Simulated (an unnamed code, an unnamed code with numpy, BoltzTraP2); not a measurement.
# Ca2TeS (invented, started as alpha-NaFeO2): |S| of electrons against n = N_ionised, fitted and tested on a withheld row

System: Ca2TeS (invented, started as alpha-NaFeO2), 1 S, 1 Te and 2 Ca in the cell, space group R-3m. Cell as run: a = 7.346, b = 7.346, c = 7.346 Å, angles 33.2, 33.2, 33.2°, 4 atoms. From the study “What limits the mobility in Ca2TeS (invented, started as alpha-NaFeO2)”.

Method: DFT PBEsol, scalar-relativistic, plane waves, PAW (unnamed code). Settings shared by all rows: cutoff 420 eV. The relaxation-time mobilities include in-scattering, computed again from the inputs after a first pass without it. The continuum model cannot tell whether a carrier traps itself on a few atoms, as holes do in many halides and oxides. Two models stand side by side: the polaron model dresses the carrier and counts polar modes alone, while the relaxation-time model keeps the bare mass and adds acoustic and impurity scattering, so their mobilities need not agree. Hellwarth's formula also reads low where kT is well under the phonon energy, by about 3kT/2ħω. These are closed-form models on parabolic, isotropic bands, good for trends.

Parabolic valleys; elastic rates added, polar scattering with in-scattering (Rode's ladder).

The table, with one value held back:

```tsv
n = N_ionised (cm⁻³)	|S| of electrons (μV/K)
1.000e15	1052
1.000e16	?
1.000e17	659
1.000e18	471
1.000e19	286
1.000e20	123
```

Choose a law, fit it, and give the withheld |S| of electrons (n = N_ionised = 1.000e16 cm⁻³).

**Law.** For a non-degenerate semiconductor the Seebeck coefficient moves by (k/e) ln 10 = 198 μV/K for each decade of carriers, a straight line in log10 n. Only rows with |S| over 200 μV/K (a picked bound, near the onset of degeneracy) and past any maximum of |S| are used. In symbols, S = c0 + c1 log10 n, with |S| of electrons in μV/K.

**Fit.** Least squares on 4 rows: the means are 17.25 for log10 n and 617 for the value; the sums about the means are Sxx = 8.75 and Sxy = -1678. So c1 = Sxy/Sxx = -191.77 and c0 = 617 − c1 × 17.25 = 3925.06.

```tsv
n = N_ionised (cm⁻³)	log10 n	computed	fit	computed − fit
1.000e15	15	1052	1048.5	3.5
1.000e17	17	659	665.0	-6.0
1.000e18	18	471	473.2	-2.2
1.000e19	19	286	281.4	4.6
```

The slope is -192 μV/K a decade, 97 % of the non-degenerate 198.

**Prediction.** At n = N_ionised = 1.000e16 cm⁻³, log10 n = 16, so the law predicts 856.7 μV/K. The computed value is 854 μV/K, 2.7 below the prediction (0.3 % of it). The row lies between fitted rows, so this is an interpolation. The miss is smaller than the rms residual of the fit, 4.3.

Measured cost of this study's runs, whether or not they are used above (PBEsol, Ca2TeS, 4 atoms), all on 2 threads of Arm Neoverse V1, shared host:

| program | run | k-mesh | cutoff | dense mesh | runs | wall time |
| --- | --- | --- | --- | --- | --- | --- |
| unnamed code | SCF | 6×6×6 | 420 eV | – | 2 | 2.7 to 3 s each |
| unnamed code | cell relaxation | 6×6×6 | 420 eV | – | 1 | 14 s |
| unnamed code | cell relaxation | 9×9×9 | 420 eV | – | 2 | 15 to 26 s each |
| unnamed code | SCF | 9×9×9 | 420 eV | – | 1 | 18 s |
| unnamed code | SCF, dense-mesh levels and bands, from a saved state | 9×9×9 | 420 eV | 18×18×18 | 1 | 34 s |
| unnamed code | SCF and states at listed k-points, from a saved state | 9×9×9 | 420 eV | – | 1 | 11 s |
| BoltzTraP2 | BoltzTraP2 interpolation and integration | – | – | 18×18×18 | 1 | 5.9 s |
| unnamed code | relaxation of atoms and states at listed k-points | 6×6×6 | 420 eV | – | 6 | 8 to 17 s each |
| unnamed code | DFPT phonons | 9×9×9 | 420 eV | – | 1 | 9 min |

[Launcher and loader lines and one remark on files are left out of these logs.]

[Logs are printed without paths, hosts, clocks, repeated set-up lines and the standing remarks that a program may print on its own settings, such as how far it seeks lower states.]

[Hosts, paths, dates, database ids (printed as entryN), source tags and the programs' standing remarks are cut or masked in the printed files.]
